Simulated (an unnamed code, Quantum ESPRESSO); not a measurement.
# Calculated records

```
! title: Complex bands of SiC, zinc blende type, lattice constant set to 4.207 Å
! method: plane-wave DFT, LDA, PseudoDojo norm-conserving pseudopotentials (and 2 further levels or steps)
! program: Quantum ESPRESSO 7.5 and the unnamed code
! settings of one run: cutoff 74 Ry, fixed occupations, nbnd 12, SCF threshold 1.00e-9 Ry, dojo-sr-lda-0.4.1-standard potentials, 8×8×6 k-mesh
! notes: A semilocal gap is too small, often by a third to a half and by more in narrow-gap crystals, so real barriers decay faster.
! gap on the SCF mesh: 1.24 eV
! smallest κ at mid-gap among the four k points, at (1/2, 1/2): 0.179 Å⁻¹
! peak of the smallest κ in the stop band at the zone centre: 0.275 Å⁻¹
! peak of the smallest κ in the stop band at (1/4, 0): 0.417 Å⁻¹
! energy of the peak at the zone centre, over the highest filled level: 0.80 eV
! peak at the zone centre by the unnamed code: 0.270 Å⁻¹
CELL_PARAMETERS angstrom
2.97480 0.00000 0.00000
0.00000 2.97480 0.00000
0.00000 0.00000 4.20700
ATOMIC_POSITIONS crystal
Si 0.00000 0.00000 0.00000
C 0.50000 0.00000 0.25000
Si 0.50000 0.50000 0.50000
C 0.00000 0.50000 0.75000
```

Wall times in the study that this comes from, which may hold more runs than are used here (LDA, SiC, 4 atoms), on shared hosts:

| program | run | k-mesh | cutoff | hardware | wall time |
| --- | --- | --- | --- | --- | --- |
| unnamed code | SCF and transmission | 8×8×6 | 420 eV | 2 threads of Arm Neoverse N1 | 11 s |

Each time is that of one step. Some steps read the files of earlier runs, which need not all be listed here.

[Logs are printed without paths, hosts, clocks, repeated set-up lines and the standing remarks that a program may print on its own settings, such as how far it seeks lower states.]

[Hosts, paths, dates, database ids (printed as entryN), source tags and the programs' standing remarks are cut or masked in the printed files.]

[Maps of the electrostatic potential energy from the unnamed code leave out the sawtooth potential of an applied field or a dipole correction, so their vacuum need not be flat; planar profiles and work functions include it.]
